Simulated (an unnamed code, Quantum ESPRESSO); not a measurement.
# Conductance against width: vacuum gaps between two Pb(111) faces, part 2 of 5

Aim: how the conductance falls as the barrier grows, for vacuum gaps between two Pb(111) faces.

Quantum ESPRESSO 7.5; plane-wave DFT, LDA, GBRV ultrasoft pseudopotentials; cross-check by the unnamed code with PAW datasets.

So far. Step 2 (SCF with pw.x, 5 Å): The run needed 9 iterations to bring the estimated error under 1e-07 Ry; the largest force on any atom, held or free, is 0.41 eV/Å.

## 3. The open system, 5 Å

Level of this step: transmission by pwcond, lead and junction from one cell; plane-wave DFT, LDA, GBRV ultrasoft pseudopotentials (Quantum ESPRESSO).

prefixt takes both regions from one run: the lead from 0 to bdl, the scattering region from bdl to bds (units of alat). ikind = 1 puts the same lead on both sides. The program's T_tot counts both spins in a run without spin; the tables below give T per spin.

The input, j0.cond.in:

```
&inputcond
  outdir = './out'
  prefixt = 'j0.scf'
  tran_file = 'j0.cond.dat'
  bdl = 2.4494897422
  bds = 10.3872412780
  ikind = 1
  ewind = 4.0
  epsproj = 1e-05
  nz1 = 7
  energy0 = 0.4
  denergy = -0.4
/
10
  0.00000000 0.00000000 0.01562500
  0.00000000 0.12500000 0.09375000
  0.00000000 0.25000000 0.09375000
  0.00000000 0.37500000 0.09375000
  0.00000000 0.50000000 0.04687500
  0.12500000 0.25000000 0.09375000
  0.12500000 0.37500000 0.18750000
  0.12500000 0.50000000 0.18750000
  0.25000000 0.50000000 0.09375000
  0.25000000 0.62500000 0.09375000
3
```

Launch:

```sh
> OMP_NUM_THREADS=1 mpirun -n 4 pwcond.x -in j0.cond.in > j0.cond.out
```

What it wrote:

```text
[banner, memory and clock lines left out]
Program PWCOND v.7.5 starts

          URL

     ./out/j0.scf.save/

     IMPORTANT: XC functional enforced from input :
     Exchange-correlation= PZ
                           (   1   1   0   0   0   0   0)
     Any further DFT definition will be discarded
     Please, verify this is what you really want

     Check: negative core charge=   -0.000009

     negative rho (up, down):  1.952E-01 0.000E+00
     Reading collected, re-writing distributed wavefunctions

===== INPUT FILE containing all the regions =====

     GEOMETRY:

     lattice parameter (alat)  =       6.7213  a.u.
     the volume                =    2731.4070 (a.u.)^3
     the cross section         =      39.1232 (a.u.)^2
     l of the unit cell        =      10.3872 (alat)
     number of atoms/cell      =           12
     number of atomic types    =            1

     crystal axes: (cart. coord. in units of alat)
               a(1) = (  1.0000  0.0000  0.0000 )
               a(2) = (  0.5000  0.8660  0.0000 )
               a(3) = (  0.0000  0.0000 10.3872 )

   Cartesian axes

     site n.     atom                  positions (alat units)
          1        Pb     tau(  1)=(  0.0000  0.0000 10.3872  )
          2        Pb     tau(  2)=(  0.5000  0.2887  0.8165  )
          3        Pb     tau(  3)=(  1.0000  0.5774  1.6330  )
          4        Pb     tau(  4)=(  0.0000  0.0000  2.4495  )
          5        Pb     tau(  5)=(  0.5000  0.2887  3.2660  )
          6        Pb     tau(  6)=(  1.0000  0.5774  4.0825  )
          7        Pb     tau(  7)=(  0.0000  0.0000  5.4883  )
          8        Pb     tau(  8)=(  0.5000  0.2887  6.3048  )
          9        Pb     tau(  9)=(  1.0000  0.5774  7.1213  )
         10        Pb     tau( 10)=(  0.0000  0.0000  7.9378  )
         11        Pb     tau( 11)=(  0.5000  0.2887  8.7542  )
         12        Pb     tau( 12)=(  1.0000  0.5774  9.5707  )

     nr1s                      =           27
     nr2s                      =           27
     nr3s                      =          288
     nr1sx                     =           27
     nr2sx                     =           27
     nr3sx                     =          288
     nr1                       =           32
     nr2                       =           32
     nr3                       =          320
     nr1x                      =           32
     nr2x                      =           32
     nr3x                      =          320

 _______________________________
  Radii of nonlocal spheres:

     type       ibeta     ang. mom.          radius (alat units)
       Pb         1         0                    0.3458
       Pb         2         0                    0.3458
       Pb         3         1                    0.3458
       Pb         4         1                    0.3458
       Pb         5         2                    0.3458
       Pb         6         2                    0.3458
----- General information -----

--- T calc. with identical leads (ikind=1) ---

     nrx                       =           27
     nry                       =           27
     nz1                       =            7

     energy0               =         4.0E-01
     denergy               =        -4.0E-01
     nenergy               =          3
     ecut2d                =         4.0E+01
     ewind                 =         4.0E+00
     epsproj               =         1.0E-05

     number of k_|| points=   10
                       cryst. coord.
        k(    1) = (   0.0000000   0.0000000), wk =   0.0156250
        k(    2) = (   0.0000000   0.1250000), wk =   0.0937500
        k(    3) = (   0.0000000   0.2500000), wk =   0.0937500
        k(    4) = (   0.0000000   0.3750000), wk =   0.0937500
        k(    5) = (   0.0000000   0.5000000), wk =   0.0468750
        k(    6) = (   0.1250000   0.2500000), wk =   0.0937500
        k(    7) = (   0.1250000   0.3750000), wk =   0.1875000
        k(    8) = (   0.1250000   0.5000000), wk =   0.1875000
        k(    9) = (   0.2500000   0.5000000), wk =   0.0937500
        k(   10) = (   0.2500000   0.6250000), wk =   0.0937500
----- Information about left/right lead -----

     nocros                   =           18
     noins                    =           36
     norb                     =           72
     norbf                    =          180
     nrz                      =           68

      iorb      type   ibeta   ang. mom.   m       position (alat)
        1        1       1        0        1   taunew(   1)=(  0.0000  0.0000  0.0000)
        2        1       2        0        1   taunew(   2)=(  0.0000  0.0000  0.0000)
        3        1       3        1        1   taunew(   3)=(  0.0000  0.0000  0.0000)
        4        1       3        1        2   taunew(   4)=(  0.0000  0.0000  0.0000)
        5        1       3        1        3   taunew(   5)=(  0.0000  0.0000  0.0000)
        6        1       4        1        1   taunew(   6)=(  0.0000  0.0000  0.0000)
        7        1       4        1        2   taunew(   7)=(  0.0000  0.0000  0.0000)
        8        1       4        1        3   taunew(   8)=(  0.0000  0.0000  0.0000)
        9        1       5        2        1   taunew(   9)=(  0.0000  0.0000  0.0000)
       10        1       5        2        2   taunew(  10)=(  0.0000  0.0000  0.0000)
       11        1       5        2        3   taunew(  11)=(  0.0000  0.0000  0.0000)
       12        1       5        2        4   taunew(  12)=(  0.0000  0.0000  0.0000)
       13        1       5        2        5   taunew(  13)=(  0.0000  0.0000  0.0000)
       14        1       6        2        1   taunew(  14)=(  0.0000  0.0000  0.0000)
       15        1       6        2        2   taunew(  15)=(  0.0000  0.0000  0.0000)
       16        1       6        2        3   taunew(  16)=(  0.0000  0.0000  0.0000)
       17        1       6        2        4   taunew(  17)=(  0.0000  0.0000  0.0000)
       18        1       6        2        5   taunew(  18)=(  0.0000  0.0000  0.0000)
       19        1       1        0        1   taunew(  19)=(  0.5000  0.2887  0.8165)
       20        1       2        0        1   taunew(  20)=(  0.5000  0.2887  0.8165)
       21        1       3        1        1   taunew(  21)=(  0.5000  0.2887  0.8165)
       22        1       3        1        2   taunew(  22)=(  0.5000  0.2887  0.8165)
       23        1       3        1        3   taunew(  23)=(  0.5000  0.2887  0.8165)
       24        1       4        1        1   taunew(  24)=(  0.5000  0.2887  0.8165)
       25        1       4        1        2   taunew(  25)=(  0.5000  0.2887  0.8165)
[...]
139        1       5        2        5   taunew( 139)=(  0.5000  0.2887  6.3048)
      140        1       6        2        1   taunew( 140)=(  0.5000  0.2887  6.3048)
      141        1       6        2        2   taunew( 141)=(  0.5000  0.2887  6.3048)
      142        1       6        2        3   taunew( 142)=(  0.5000  0.2887  6.3048)
      143        1       6        2        4   taunew( 143)=(  0.5000  0.2887  6.3048)
      144        1       6        2        5   taunew( 144)=(  0.5000  0.2887  6.3048)
      145        1       1        0        1   taunew( 145)=(  1.0000  0.5774  7.1213)
      146        1       2        0        1   taunew( 146)=(  1.0000  0.5774  7.1213)
      147        1       3        1        1   taunew( 147)=(  1.0000  0.5774  7.1213)
      148        1       3        1        2   taunew( 148)=(  1.0000  0.5774  7.1213)
      149        1       3        1        3   taunew( 149)=(  1.0000  0.5774  7.1213)
      150        1       4        1        1   taunew( 150)=(  1.0000  0.5774  7.1213)
      151        1       4        1        2   taunew( 151)=(  1.0000  0.5774  7.1213)
      152        1       4        1        3   taunew( 152)=(  1.0000  0.5774  7.1213)
      153        1       5        2        1   taunew( 153)=(  1.0000  0.5774  7.1213)
      154        1       5        2        2   taunew( 154)=(  1.0000  0.5774  7.1213)
      155        1       5        2        3   taunew( 155)=(  1.0000  0.5774  7.1213)
      156        1       5        2        4   taunew( 156)=(  1.0000  0.5774  7.1213)
      157        1       5        2        5   taunew( 157)=(  1.0000  0.5774  7.1213)
      158        1       6        2        1   taunew( 158)=(  1.0000  0.5774  7.1213)
      159        1       6        2        2   taunew( 159)=(  1.0000  0.5774  7.1213)
      160        1       6        2        3   taunew( 160)=(  1.0000  0.5774  7.1213)
      161        1       6        2        4   taunew( 161)=(  1.0000  0.5774  7.1213)
      162        1       6        2        5   taunew( 162)=(  1.0000  0.5774  7.1213)
      163        1       1        0        1   taunew( 163)=(  0.0000  0.0000  7.9378)
      164        1       2        0        1   taunew( 164)=(  0.0000  0.0000  7.9378)
      165        1       3        1        1   taunew( 165)=(  0.0000  0.0000  7.9378)
      166        1       3        1        2   taunew( 166)=(  0.0000  0.0000  7.9378)
      167        1       3        1        3   taunew( 167)=(  0.0000  0.0000  7.9378)
      168        1       4        1        1   taunew( 168)=(  0.0000  0.0000  7.9378)
      169        1       4        1        2   taunew( 169)=(  0.0000  0.0000  7.9378)
      170        1       4        1        3   taunew( 170)=(  0.0000  0.0000  7.9378)
      171        1       5        2        1   taunew( 171)=(  0.0000  0.0000  7.9378)
      172        1       5        2        2   taunew( 172)=(  0.0000  0.0000  7.9378)
      173        1       5        2        3   taunew( 173)=(  0.0000  0.0000  7.9378)
      174        1       5        2        4   taunew( 174)=(  0.0000  0.0000  7.9378)
      175        1       5        2        5   taunew( 175)=(  0.0000  0.0000  7.9378)
      176        1       6        2        1   taunew( 176)=(  0.0000  0.0000  7.9378)
      177        1       6        2        2   taunew( 177)=(  0.0000  0.0000  7.9378)
      178        1       6        2        3   taunew( 178)=(  0.0000  0.0000  7.9378)
      179        1       6        2        4   taunew( 179)=(  0.0000  0.0000  7.9378)
      180        1       6        2        5   taunew( 180)=(  0.0000  0.0000  7.9378)
 ngper, shell number =          121          15
 ngper, n2d =          121         105
---  E-Ef =    0.4000000  k =    0.0000000   0.0000000
---  ie =          1  ik =          1
 Nchannels of the left tip =            1
 Right moving states:
   k1(2pi/a)   k2(2pi/a)   E-Ef (eV)
   0.2286493  -0.0000073   0.4000000
 Left moving states:
   k1(2pi/a)   k2(2pi/a)   E-Ef (eV)
  -0.2286493  -0.0000073   0.4000000

 to transmit
 Band j to band i transmissions and reflections:
    j         i     |T_ij|^2    |R_ij|^2

    1 -->     1     0.42299     0.57701
   Total T_j, R_j =    0.42299  0.57701

E-Ef(ev), T(x2 spins) =    0.4000000   0.8459765
---  E-Ef =    0.0000000  k =    0.0000000   0.0000000
---  ie =          2  ik =          1
 Nchannels of the left tip =            1
 Right moving states:
   k1(2pi/a)   k2(2pi/a)   E-Ef (eV)
   0.1845661  -0.0000072   0.0000000
 Left moving states:
   k1(2pi/a)   k2(2pi/a)   E-Ef (eV)
  -0.1845661  -0.0000072   0.0000000

 to transmit
 Band j to band i transmissions and reflections:
    j         i     |T_ij|^2    |R_ij|^2

    1 -->     1     0.38982     0.61018
   Total T_j, R_j =    0.38982  0.61018

E-Ef(ev), T(x2 spins) =    0.0000000   0.7796423
---  E-Ef =   -0.4000000  k =    0.0000000   0.0000000
---  ie =          3  ik =          1
 Nchannels of the left tip =            1
 Right moving states:
   k1(2pi/a)   k2(2pi/a)   E-Ef (eV)
   0.1394359  -0.0000072  -0.4000000
 Left moving states:
   k1(2pi/a)   k2(2pi/a)   E-Ef (eV)
  -0.1394359  -0.0000072  -0.4000000

 to transmit
 Band j to band i transmissions and reflections:
    j         i     |T_ij|^2    |R_ij|^2

    1 -->     1     0.35538     0.64462
   Total T_j, R_j =    0.35538  0.64462

E-Ef(ev), T(x2 spins) =   -0.4000000   0.7107691
 ngper, shell number =          121          63
 ngper, n2d =          121         105
[... further energies and points left out ...]
---  E-Ef =    0.4000000  k =    0.2500000   0.6250000
---  ie =          1  ik =         10
 Nchannels of the left tip =            1
 Right moving states:
   k1(2pi/a)   k2(2pi/a)   E-Ef (eV)
   0.2109965  -0.0000123   0.4000000
 Left moving states:
   k1(2pi/a)   k2(2pi/a)   E-Ef (eV)
  -0.2109965  -0.0000123   0.4000000

 to transmit
 Band j to band i transmissions and reflections:
    j         i     |T_ij|^2    |R_ij|^2

    1 -->     1     0.04159     0.95841
   Total T_j, R_j =    0.04159  0.95841

E-Ef(ev), T(x2 spins) =    0.4000000   0.0831815
---  E-Ef =    0.0000000  k =    0.2500000   0.6250000
---  ie =          2  ik =         10
 Nchannels of the left tip =            1
 Right moving states:
   k1(2pi/a)   k2(2pi/a)   E-Ef (eV)
   0.1133466  -0.0000123   0.0000000
 Left moving states:
   k1(2pi/a)   k2(2pi/a)   E-Ef (eV)
  -0.1133466  -0.0000123   0.0000000

 to transmit
 Band j to band i transmissions and reflections:
    j         i     |T_ij|^2    |R_ij|^2

    1 -->     1     0.01979     0.98021
   Total T_j, R_j =    0.01979  0.98021

E-Ef(ev), T(x2 spins) =    0.0000000   0.0395752
---  E-Ef =   -0.4000000  k =    0.2500000   0.6250000
---  ie =          3  ik =         10
 Nchannels of the left tip =            3
 Right moving states:
   k1(2pi/a)   k2(2pi/a)   E-Ef (eV)
   0.0079450  -0.0000123  -0.4000000
   0.4160957  -0.0000152  -0.4000000
   0.4716122  -0.0000103  -0.4000000
 Left moving states:
   k1(2pi/a)   k2(2pi/a)   E-Ef (eV)
  -0.0079450  -0.0000123  -0.4000000
  -0.4160957  -0.0000152  -0.4000000
  -0.4716122  -0.0000103  -0.4000000

 to transmit
 Band j to band i transmissions and reflections:
    j         i     |T_ij|^2    |R_ij|^2

    1 -->     1     0.00883     0.55917
    1 -->     2     0.00482     0.24736
    1 -->     3     0.00343     0.17639
   Total T_j, R_j =    0.01709  0.98291

    2 -->     1     0.00505     0.24736
    2 -->     2     0.00578     0.00101
    2 -->     3     0.00123     0.73957
   Total T_j, R_j =    0.01206  0.98794

    3 -->     1     0.00322     0.17639
    3 -->     2     0.00148     0.73957
    3 -->     3     0.00425     0.07509
   Total T_j, R_j =    0.00895  0.99105

E-Ef(ev), T(x2 spins) =   -0.4000000   0.0761866
   T_tot     0.40000      0.51303E+00
   T_tot     0.00000      0.38034E+00
   T_tot    -0.40000      0.33447E+00

Note: The following floating-point exceptions are signalling: IEEE_UNDERFLOW_FLAG
Note: The following floating-point exceptions are signalling: IEEE_UNDERFLOW_FLAG
Note: The following floating-point exceptions are signalling: IEEE_UNDERFLOW_FLAG
Note: The following floating-point exceptions are signalling: IEEE_UNDERFLOW_FLAG
```

This step gave:

| Property | Result |
| --- | --- |
| lead channels at the Fermi level, one spin | 1.234 |
| transmission at the Fermi level, one spin | 0.1902 |
| conductance | 0.1902 G₀ |

Per spin; mean over the k mesh across the current. Open channels, zone mean against energy, zero at the Fermi level:

```
energy (eV)  open channels, zone mean
     -0.400                      1.42
      0.000                      1.23
      0.400                      1.47
```

Per spin; mean over the k mesh across the current. Table of transmission, zone mean by energy, zero at the Fermi level:

```
energy (eV)  transmission, zone mean
     -0.400                    0.167
      0.000                    0.190
      0.400                    0.257
```

At 0.000 eV; k in fractions of b1, b2. Transmission by k point:

```
   k1     k2   weight        t  channels
    0      0  0.01562   0.3898         1
    0  0.125  0.09375   0.3804         1
    0   0.25  0.09375   0.1968         2
    0  0.375  0.09375   0.2375         1
    0    0.5  0.04688        0         0
0.125   0.25  0.09375   0.3811         1
0.125  0.375   0.1875    0.244         2
0.125    0.5   0.1875   0.1103         1
 0.25    0.5  0.09375  0.03928         1
 0.25  0.625  0.09375  0.01979         1
```

(Part 2 of 5 ends here.)

[Logs are printed without paths, hosts, clocks, repeated set-up lines and the standing remarks that a program may print on its own settings, such as how far it seeks lower states.]

[Hosts, paths, dates, database ids (printed as entryN), source tags and the programs' standing remarks are cut or masked in the printed files.]

[Maps of the electrostatic potential energy from the unnamed code leave out the sawtooth potential of an applied field or a dipole correction, so their vacuum need not be flat; planar profiles and work functions include it.]
